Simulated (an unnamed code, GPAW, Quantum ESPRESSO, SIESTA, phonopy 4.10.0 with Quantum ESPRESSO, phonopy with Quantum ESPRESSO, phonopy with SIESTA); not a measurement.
# TlW (Pm-3m): zone-centre modes from displaced atoms

Aim: the zone-centre modes of TlW (Pm-3m) from the forces on displaced atoms, in more than one program.

Program: Quantum ESPRESSO 7.5. Level of theory: DFT LDA, scalar-relativistic, plane waves, JTH PAW pseudopotentials (first level). Results are calculated unless marked as measured.

The structure was built from a prototype and need not be the compound's stable phase.

## Step 1: The structure

The structure is cubic, space group Pm-3m (No. 221). The conventional cell has a = 3.491 Å, b = 3.491 Å, c = 3.491 Å, α = 90.00°, β = 90.00°, γ = 90.00°. Nearest to Tl lie 8 W at 3.02 Å. W has 8 Tl at 3.02 Å nearest. Farther neighbours are not listed.

## Step 2: A first look

A cheap run with smearing and empty bands tells whether the crystal has a gap, which sets the smearing width and the k meshes later on.

This step: DFT LDA, scalar-relativistic, plane waves, PAW; PAW set soft_1 (unnamed code).

File input.yaml:

```yaml
crystal:
  lattice:
    - [3.49140749, 0.0, 0.0]
    - [0.0, 3.49140749, 0.0]
    - [0.0, 0.0, 3.49140749]
  atoms:
    - { symbol: Tl, position: [0.0, 0.0, 0.0] }
    - { symbol: W, position: [0.5, 0.5, 0.5] }
kpoints:
  mp_grid: { grid: [6, 6, 6] }
hamiltonian:
  xc: lda
  pseudopotentials: { kind: paw, paw: { folder: soft_1 }, xc_functional: pbe }
scf:
  occupations: { method: gaussian, width: 0.1 }
output:
  forces: true
  stress: true
  eigenvalues: true
```

On the command line:

```console
> dft run input.yaml --threads 4 --pin off --max-ram 9216MiB --backend cpu --events-out ev --progress --plain --runs-dir out
```

Numbers of over 12 decimals in the logs are rounded to 6 here.

The program printed:

```text
Engine: dft, aarch64-unknown-linux-gnu
Pseudopotentials: kind: paw
Pseudopotential: Tl, paw, valence charge 13, recommended cutoff 420 eV (normal), soft_1/Tl.paw
Pseudopotential: W, paw, valence charge 14, recommended cutoff 420 eV (normal), soft_1/W.paw
Functional definition: SPW92
  exchange = slater_x
  correlation = pw_c
Crystal: 2 atoms, lattice volume = 42.560 Å³
Basis set: ecut = 420 eV, 847 PW (Γ)
Bands: 18, of which v1, the nominal top of the filled ones, is band 14 counted from 1 (13 counted from 0)
Symmetry: 48 space group operations
Space group: Pm-3m (ITA 221), of the structure as read, at distance tolerance 3.5e-5 Å
k-points: 20 of 216
Non-local potential: Tl, projectors of the file, l = 0: 2, l = 1: 2, l = 2: 2, l = 3: 1
Non-local potential: W, projectors of the file, l = 0: 3, l = 1: 2, l = 2: 2, l = 3: 1
[...]
E_ewald      = -2737.548188
  E_core_change = 0.141808  (= ΣΔE_core)
  E_smearing   = -0.013092  (= −TS)
  E_closure    = 0.000000  (closes the sum)
  Σ components = -21275.825853   (vs F -21275.825853, Δ=0.00e0)
--- Forces (eV/Å), atoms counted from 1 ---
  atom   1  Tl    -0.00000000     0.00000000    -0.00000000
  atom   2  W      0.00000000    -0.00000000    -0.00000000
  max |Σ_I F_I| component: 3.22e-29 eV/Å
--- Stress (GPa, compression-positive) ---
      -21.114553       0.000000       0.000000
        0.000000     -21.114553       0.000000
        0.000000       0.000000     -21.114553
  P = ⅓ Tr σ = -21.1146 GPa (-211.146 kbar)
--- Band table (eV; the first three rows and the last of 20) ---
  k-point 0: bands = [... 10 lower, 13.4660, 13.4660, 16.1876, 16.1876, 16.1876, 18.8142, 18.8142, 18.8142]
  k-point 1: bands = [... 10 lower, 13.2625, 13.4329, 15.3948, 15.3948, 16.1349, 16.7709, 20.1120, 20.1120]
  k-point 2: bands = [... 10 lower, 11.3805, 13.3644, 14.4797, 14.4797, 16.0300, 16.5019, 22.5574, 22.5574]
  k-point 19: bands = [... 10 lower, 11.6146, 11.6146, 11.9338, 17.1675, 17.1675, 19.0177, 19.3558, 19.3558]
[key lines of the parts left out:]
SCF converged after 7 iterations
Free energy (F): -21275.825853 eV
Fermi energy:    15.126497 eV
```

The job ended after 0.82 s (4 threads of Arm Neoverse V2, shared host; peak memory 0.21 GiB; 1.5 s of CPU time).

Worked out from the results:

- pressure: -21.11 GPa
- volume per atom: 21.28 Å³
- gap on the k-mesh: 0 eV

No gap opens on this mesh, so smearing is kept; the start stands at -21 GPa.

## Step 3: The level's own cell, Quantum ESPRESSO LDA

A level has its own equilibrium cell, which is sought here; levels that aren't relaxed below take the first one's cell. Plane waves with JTH PAW potentials: the basis doesn't move with the atoms and converges with the cutoff.

This step: DFT LDA, scalar-relativistic, plane waves, JTH PAW pseudopotentials (Quantum ESPRESSO 7.5).

File relax.py:

```python
import os
import numpy as np
from ase.io import read, write
from ase.calculators.espresso import Espresso, EspressoProfile
from ase.constraints import FixSymmetry
from ase.optimize import BFGS
from ase.filters import FrechetCellFilter

def calculator(label):
    return Espresso(profile=EspressoProfile(command='mpirun -n 4 pw.x -nk 4', pseudo_dir=os.path.abspath('pseudo')), directory=label,
                    pseudopotentials={'Tl': 'Tl.upf', 'W': 'W.upf'}, kpts=(12, 12, 12),
                    input_data=dict(ecutwfc=54.0, ecutrho=270.0, occupations='smearing', smearing='fd', degauss=0.00735, conv_thr=1e-10,
                                    mixing_beta=0.7, electron_maxstep=200, tprnfor=True, tstress=True, disk_io='none'))

atoms = read('POSCAR')
atoms.set_constraint(FixSymmetry(atoms, symprec=1e-3))
atoms.calc = calculator('relax')
opt = BFGS(FrechetCellFilter(atoms), trajectory='relax.traj')
if not opt.run(fmax=0.002, steps=80):
    raise RuntimeError('relaxation not converged')
print('cell', atoms.cell.cellpar().round(4), 'volume per atom', round(atoms.get_volume() / len(atoms), 4))
```

File POSCAR:

```
Tl W 
 1.0000000000000000
     3.4914074899999998    0.0000000000000000    0.0000000000000000
     0.0000000000000000    3.4914074899999998    0.0000000000000000
     0.0000000000000000    0.0000000000000000    3.4914074899999998
 Tl  W  
   1   1
Direct
  0.0000000000000000  0.0000000000000000  0.0000000000000000
  0.5000000000000000  0.5000000000000000  0.5000000000000000
```

On the command line:

```console
> python relax.py
```

The program printed:

```text
[clock times left out]
Step          Energy          fmax
BFGS:    0   -21173.341515        2.848776
BFGS:    1   -21173.637499        2.070364
BFGS:    2   -21173.846698        0.935500
BFGS:    3   -21173.889170        0.165022
BFGS:    4   -21173.889783        0.008825
BFGS:    5   -21173.889712        0.000196
cell [ 3.2871  3.2871  3.2871 90.     90.     90.    ] volume per atom 17.7589
```

The steps of the relaxation:

```csv
step,energy less that of the first step (eV),volume (Å³)
1,0.0000,42.56
2,-0.2960,40.04
3,-0.5052,34.04
4,-0.5477,35.80
5,-0.5483,35.53
6,-0.5482,35.52
```

```csv
"conventional cell, symmetrised",before,after,change
a (Å),3.491,3.287,-5.9 %
b (Å),3.491,3.287,-5.9 %
c (Å),3.491,3.287,-5.9 %
volume (Å³/atom),21.28,17.76,-16.5 %
```

The relaxed structure:

```cif
data_structure
_symmetry_space_group_name_H-M 'P 1'
_symmetry_Int_Tables_number 1
_cell_length_a 3.2871
_cell_length_b 3.2871
_cell_length_c 3.2871
_cell_angle_alpha 90.000
_cell_angle_beta 90.000
_cell_angle_gamma 90.000
_cell_volume 35.52
loop_
_atom_site_label
_atom_site_type_symbol
_atom_site_fract_x
_atom_site_fract_y
_atom_site_fract_z
_atom_site_occupancy
Tl1 Tl 0.00000 0.00000 0.00000 1
W2 W 0.50000 0.50000 0.50000 1
```

Worked out from the results:

```
volume per atom : 17.76 Å³
```

The cutoff is raised for this step, since the stress converges more slowly than the forces and a low one would shrink the cell.

## Step 4: Forces on displaced atoms, Quantum ESPRESSO LDA (own cell)

At the zone centre all cells move alike, so single atoms of the unit cell are moved, by 0.03 Å along the few directions that symmetry leaves unlike.

File forces.py:

```python
import os
import numpy as np
from ase.io import read, write
from ase.calculators.espresso import Espresso, EspressoProfile
from glob import glob

def calculator(label):
    return Espresso(profile=EspressoProfile(command='mpirun -n 4 pw.x -nk 4', pseudo_dir=os.path.abspath('pseudo')), directory=label,
                    pseudopotentials={'Tl': 'Tl.upf', 'W': 'W.upf'}, kpts=(12, 12, 12),
                    input_data=dict(ecutwfc=40.0, ecutrho=200.0, occupations='smearing', smearing='fd', degauss=0.00735, conv_thr=1e-10,
                                    mixing_beta=0.7, electron_maxstep=200, tprnfor=True, tstress=False, disk_io='none'))

forces = []
for name in sorted(glob('POSCAR-*')):
    atoms = read(name, format='vasp')
    atoms.calc = calculator(name.replace('POSCAR', 'disp'))
    forces.append(atoms.get_forces())
    print(name, 'energy', round(atoms.get_potential_energy(), 6), 'eV  largest force', round(float(abs(forces[-1]).max()), 5), 'eV/A', flush=True)
np.save('forces.npy', np.array(forces))
```

File POSCAR:

```
Tl W 
 1.0000000000000000
     3.2871166000000009    0.0000000000000000    0.0000000000000000
     0.0000000000000000    3.2871166000000009    0.0000000000000000
     0.0000000000000000    0.0000000000000000    3.2871166000000009
 Tl  W  
   1   1
Direct
  0.0000000000000000  0.0000000000000000  0.0000000000000000
  0.5000000000000000  0.5000000000000000  0.5000000000000000
```

File displace.py:

```python
import phonopy
from phonopy.interface.calculator import read_crystal_structure, write_supercells_with_displacements

cell, info = read_crystal_structure('POSCAR', interface_mode='vasp')
ph = phonopy.Phonopy(cell, supercell_matrix=[1, 1, 1], primitive_matrix='P')
ph.generate_displacements(distance=0.03)
write_supercells_with_displacements('vasp', ph.supercell, ph.supercells_with_displacements)
ph.save('phonopy_disp.yaml')
print(len(ph.supercells_with_displacements), 'displaced supercells of', len(ph.supercell), 'atoms')
```

On the command line:

```console
> python displace.py
> python forces.py
```

The program printed:

```text
POSCAR-001 energy -21173.84065 eV  largest force 0.31198 eV/A
POSCAR-002 energy -21173.840642 eV  largest force 0.31222 eV/A
```

The largest force component is 0.31 eV/Å. The forces are taken at 40 Ry, well under the cutoff of the relaxation, so they carry a larger basis error.

## Step 5: From forces to phonons, Quantum ESPRESSO LDA (own cell)

Forces over shifts give the constants, symmetry fills in the rest, and the drift of the forces is removed so that the acoustic modes vanish at Γ.

File phonons.py:

```python
import numpy as np
import phonopy

ph = phonopy.load('phonopy_disp.yaml', produce_fc=False, is_nac=False)
f = np.load('forces.npy')
ph.forces = f - f.mean(axis=1, keepdims=True)
ph.produce_force_constants()
ph.symmetrize_force_constants()
ph.run_qpoints([[0, 0, 0]])
print('THz', np.round(ph.qpoints.frequencies[0], 3))
ph.set_irreps([0, 0, 0], degeneracy_tolerance=0.05)
ph.show_irreps()
```

On the command line:

```console
> python phonons.py
```

The program printed:

```text
THz [-0.     0.     0.     5.125  5.125  5.125]

-------------------------------
  Irreducible representations
-------------------------------
q-point: [0. 0. 0.]
Point group: m-3m
Point group at q-point: m-3m

Original rotation matrices:

     1         2         3         4         5         6
 --------  --------  --------  --------  --------  --------
  1  0  0  -1  0  0   0 -1  0   0  1  0  -1  0  0   1  0  0
  0  1  0   0 -1  0   1  0  0  -1  0  0   0 -1  0   0  1  0
  0  0  1   0  0 -1   0  0  1   0  0 -1   0  0  1   0  0 -1

     7         8         9        10        11        12
 --------  --------  --------  --------  --------  --------
  0  1  0   0 -1  0   1  0  0  -1  0  0   0 -1  0   0  1  0
 -1  0  0   1  0  0   0 -1  0   0  1  0  -1  0  0   1  0  0
  0  0  1   0  0 -1   0  0 -1   0  0  1   0  0 -1   0  0  1

    13        14        15        16        17        18
 --------  --------  --------  --------  --------  --------
 -1  0  0   1  0  0   0  1  0   0 -1  0   0  0  1   0  0 -1
  0  1  0   0 -1  0   1  0  0  -1  0  0   1  0  0  -1  0  0
  0  0 -1   0  0  1   0  0 -1   0  0  1   0  1  0   0 -1  0

    19        20        21        22        23        24
 --------  --------  --------  --------  --------  --------
  0  0  1   0  0 -1   0  0  1   0  0 -1   0  0  1   0  0 -1
  0 -1  0   0  1  0  -1  0  0   1  0  0   0  1  0   0 -1  0
  1  0  0  -1  0  0   0 -1  0   0  1  0  -1  0  0   1  0  0

    25        26        27        28        29        30
 --------  --------  --------  --------  --------  --------
  0  0 -1   0  0  1   0  0 -1   0  0  1   0  0 -1   0  0  1
  1  0  0  -1  0  0   0 -1  0   0  1  0  -1  0  0   1  0  0
  0 -1  0   0  1  0  -1  0  0   1  0  0   0  1  0   0 -1  0

    31        32        33        34        35        36
 --------  --------  --------  --------  --------  --------
  0  0 -1   0  0  1   0  1  0   0 -1  0   1  0  0  -1  0  0
[...]
37        38        39        40        41        42
 --------  --------  --------  --------  --------  --------
[...]
43        44        45        46        47        48
 --------  --------  --------  --------  --------  --------
[...]
Transformation matrix:

 1.000  0.000  0.000
 0.000  1.000  0.000
 0.000  0.000  1.000

Rotation matrices after transformation matrix:

     E         i        C4        S4       C4^2       sgh
 --------  --------  --------  --------  --------  --------
[...]
C4        S4       C4^2       sgh       C2        sgd
 --------  --------  --------  --------  --------  --------
[...]
C4^2       sgh       C2        sgd       C3        S6
 --------  --------  --------  --------  --------  --------
[...]
C2        sgd       C3        S6        C4        S4
 --------  --------  --------  --------  --------  --------
[...]
C3        S6        C2        sgd       C3        S6
 --------  --------  --------  --------  --------  --------
[...]
C4        S4        C3        S6        C4        S4
 --------  --------  --------  --------  --------  --------
[...]
0  1  0   0 -1  0   0  0  1   0  0 -1   0  0  1   0  0 -1
  1  0  0  -1  0  0   1  0  0  -1  0  0   0 -1  0   0  1  0

    C3        S6        C2        sgd       C3        S6
 --------  --------  --------  --------  --------  --------
  0 -1  0   0  1  0  -1  0  0   1  0  0   0 -1  0   0  1  0
  0  0  1   0  0 -1   0  0  1   0  0 -1   0  0 -1   0  0  1
 -1  0  0   1  0  0   0  1  0   0 -1  0   1  0  0  -1  0  0

    C2        sgd       C3        S6        C4        S4
 --------  --------  --------  --------  --------  --------
 -1  0  0   1  0  0   0  1  0   0 -1  0   1  0  0  -1  0  0
  0  0 -1   0  0  1   0  0 -1   0  0  1   0  0 -1   0  0  1
  0 -1  0   0  1  0  -1  0  0   1  0  0   0  1  0   0 -1  0

Character table:

  1 (  -0.000): T1u
    ( 3,   0.0) ( 3, 180.0) ( 1,   0.0) ( 1, 180.0) ( 1, 180.0) ( 1,   0.0)
    ( 1,   0.0) ( 1, 180.0) ( 1, 180.0) ( 1,   0.0) ( 1, 180.0) ( 1,   0.0)
    ( 1, 180.0) ( 1,   0.0) ( 1, 180.0) ( 1,   0.0) ( 0,   0.0) ( 0,   0.0)
    ( 1, 180.0) ( 1,   0.0) ( 0,   0.0) ( 0,   0.0) ( 1,   0.0) ( 1, 180.0)
    ( 0,   0.0) ( 0,   0.0) ( 1, 180.0) ( 1,   0.0) ( 0,   0.0) ( 0,   0.0)
    ( 1,   0.0) ( 1, 180.0) ( 0,   0.0) ( 0,   0.0) ( 1,   0.0) ( 1, 180.0)
    ( 0,   0.0) ( 0,   0.0) ( 1, 180.0) ( 1,   0.0) ( 0,   0.0) ( 0,   0.0)
    ( 1, 180.0) ( 1,   0.0) ( 0,   0.0) ( 0,   0.0) ( 1,   0.0) ( 1, 180.0)

  4 (   5.125): T1u
    ( 3,   0.0) ( 3, 180.0) ( 1,   0.0) ( 1, 180.0) ( 1, 180.0) ( 1,   0.0)
    ( 1,   0.0) ( 1, 180.0) ( 1, 180.0) ( 1,   0.0) ( 1, 180.0) ( 1,   0.0)
    ( 1, 180.0) ( 1,   0.0) ( 1, 180.0) ( 1,   0.0) ( 0,   0.0) ( 0,   0.0)
    ( 1, 180.0) ( 1,   0.0) ( 0,   0.0) ( 0,   0.0) ( 1,   0.0) ( 1, 180.0)
    ( 0,   0.0) ( 0,   0.0) ( 1, 180.0) ( 1,   0.0) ( 0,   0.0) ( 0,   0.0)
    ( 1,   0.0) ( 1, 180.0) ( 0,   0.0) ( 0,   0.0) ( 1,   0.0) ( 1, 180.0)
    ( 0,   0.0) ( 0,   0.0) ( 1, 180.0) ( 1,   0.0) ( 0,   0.0) ( 0,   0.0)
    ( 1, 180.0) ( 1,   0.0) ( 0,   0.0) ( 0,   0.0) ( 1,   0.0) ( 1, 180.0)
```

Numbers from this step:

| Property | Result |
| --- | --- |
| highest optical zone-centre mode (no LO-TO term) | 171.0 cm⁻¹ |
| lowest optical zone-centre mode | 171.0 cm⁻¹ |

No LO-TO term; unit eigenvectors of the mass-weighted matrix. The modes at Γ (shares of kinetic energy by element, %):

```csv
mode,frequency (cm⁻¹),symmetry,Tl %,W %
1,0.0,T1u,53,47
2,0.0,T1u,53,47
3,0.0,T1u,53,47
4,171.0,T1u,47,53
5,171.0,T1u,47,53
6,171.0,T1u,47,53
```

Displacements in mode 4 (171.0 cm⁻¹), the largest set to 1:
```
Tl1  0.00  0.00 -0.90
W2   0.00  0.00  1.00
```

The lowest optical mode at Γ lies at 171 cm⁻¹.

## Step 6: Forces on displaced atoms, SIESTA LDA TZP

Strictly confined atomic orbitals (TZP) keep the basis small; forces then carry an error of the basis and a ripple from the real-space grid.

This step: DFT LDA, numerical atomic orbitals (TZP), PseudoDojo norm-conserving pseudopotentials converted to PSML (SIESTA 5.4.2).

File forces.py:

```python
import os
import numpy as np
from ase.io import read, write
from ase.units import Rydberg
from ase.calculators.siesta import Siesta
from ase.calculators.siesta.parameters import Species
from glob import glob

def calculator(label):
    return Siesta(label='siesta', directory=label, command='mpirun -n 4 siesta < PREFIX.fdf > PREFIX.out', xc='PW92', basis_set='TZP',
                  energy_shift=0.01 * Rydberg, mesh_cutoff=800 * Rydberg, spin='non-polarized', pseudo_path=os.path.abspath('pseudo'), symlink_pseudos=True,
                  species=[Species(symbol=e, basis_set='TZP', pseudopotential=e + '.psml') for e in ['Tl', 'W']],
                  fdf_arguments={'kgrid.MonkhorstPack': ['12 0 0 0.0', '0 12 0 0.0', '0 0 12 0.0'], 'SCF.DM.Tolerance': 1e-6, 'MaxSCFIterations': 200, 'SCF.MustConverge': True,
                                 'ElectronicTemperature': '0.1 eV', 'SCF.Mixer.Weight': 0.2, 'SCF.Mixer.History': 8, 'Diag.ParallelOverK': True,
                                 'Grid.CellSampling': ['0.5 0.5 0.0', '0.5 0.0 0.5', '0.0 0.5 0.5']})

forces = []
for name in sorted(glob('POSCAR-*')):
    atoms = read(name, format='vasp')
    atoms.calc = calculator(name.replace('POSCAR', 'disp'))
    forces.append(atoms.get_forces())
    print(name, 'energy', round(atoms.get_potential_energy(), 6), 'eV  largest force', round(float(abs(forces[-1]).max()), 5), 'eV/A', flush=True)
np.save('forces.npy', np.array(forces))
```

POSCAR is that of step 4.

displace.py is that of step 4.

On the command line:

```console
> python displace.py
> python forces.py
```

The program printed:

```text
POSCAR-001 energy -3713.144588 eV  largest force 0.33957 eV/A
POSCAR-002 energy -3713.144583 eV  largest force 0.33958 eV/A
```

Worked out from the results:

```
net force left over, by displaced cell : 3.30e-4, 3.40e-4 eV/Å
```

The largest force component is 0.34 eV/Å.

[end of part 1 of 2]

[Host names and launcher messages were left out of these logs when they were recorded.]

[Logs are printed without paths, hosts, clocks, repeated set-up lines and the standing remarks that a program may print on its own settings, such as how far it seeks lower states.]

[Hosts, paths, dates, database ids (printed as entryN), source tags and the programs' standing remarks are cut or masked in the printed files.]
